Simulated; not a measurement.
# 2H-MoSSe bilayer, 2H (AA'): gap against applied field, fitted and tested on a withheld row

System: 2H-MoSSe bilayer, 2H (AA'), 2 Se, 2 Mo and 2 S in the cell. Cell as run: a = 3.214, b = 3.214, c = 27.458 Å, angles 90.0, 90.0, 120.0°, 6 atoms. From the study “2H-MoSSe bilayer (2H stacking) in a perpendicular field”.

Method: plane-wave DFT, PBE-D3(BJ), built-in PAW; response to a field along the normal, atoms held. The program's warnings: xc potential rough in thin density. Semilocal functionals give gaps that are too small, and excitons are not included. Spin-orbit coupling is left out, which matters for the bands of elements this heavy.

The smaller of the gaps on the path and on the k-mesh, counted as 0 under 0.03 eV.

Computed values, one withheld:

| applied field (V/Å) | gap (eV) |
| --- | --- |
| -0.4 | 1.0485 |
| -0.3 | 1.0147 |
| -0.2 | 0.9734 |
| -0.1 | 0.9255 |
| -0.05 | ? |
| 0 | 0.8710 |
| 0.05 | 0.8417 |
| 0.1 | 0.8114 |
| 0.2 | 0.7479 |
| 0.3 | 0.6813 |
| 0.4 | 0.6122 |

**Question.** What gap should the row at applied field = -0.05 V/Å hold? Fit a suitable law to the other rows.

**Law.** A field shifts band edges to first order where they sit on different layers and to second order through mixing, so the gap is fitted as a parabola in the field. In symbols, E_g = c0 + c1 F + c2 F², with gap in eV.

**Fit.** Least squares on 10 rows gives c0 = 0.870717, c1 = -0.551816 and c2 = -0.252249.

| applied field (V/Å) | computed | fit | computed − fit |
| --- | --- | --- | --- |
| -0.4 | 1.0485 | 1.05108 | -0.00258 |
| -0.3 | 1.0147 | 1.01356 | 0.00114 |
| -0.2 | 0.9734 | 0.97099 | 0.00241 |
| -0.1 | 0.9255 | 0.92338 | 0.00212 |
| 0 | 0.8710 | 0.87072 | 0.00028 |
| 0.05 | 0.8417 | 0.84250 | -0.00080 |
| 0.1 | 0.8114 | 0.81301 | -0.00161 |
| 0.2 | 0.7479 | 0.75026 | -0.00236 |
| 0.3 | 0.6813 | 0.68247 | -0.00117 |
| 0.4 | 0.6122 | 0.60963 | 0.00257 |

The linear term is -0.552 eV per V/Å and the quadratic one -0.252 eV per (V/Å)².

**Prediction.** At applied field = -0.05 V/Å the law predicts 0.89768 eV. The computed value is 0.8990 eV, 0.00132 above the prediction (0.1 % of it). The row lies between fitted rows, so this is an interpolation. The miss is smaller than the rms residual of the fit, 0.00188.

Measured cost of this study's runs, whether or not they are used above (PBE-D3(BJ), MoSeS, 6 atoms, k-mesh 18×18×1, cutoff 420 eV), all on 4 threads of Intel Xeon at 2.50GHz (Skylake/Cascade Lake), shared host:

| run | runs | wall time |
| --- | --- | --- |
| SCF, bands and DOS | 1 | 38 s |
| SCF and bands | 10 | 36 to 44 s each |

[Hosts, paths, dates, database ids (printed as entryN), source tags and the programs' standing remarks are cut or masked in the printed files.]

[Maps of the electrostatic potential energy from the program leave out the sawtooth potential of an applied field or a dipole correction, so their vacuum need not be flat; planar profiles and work functions include it.]
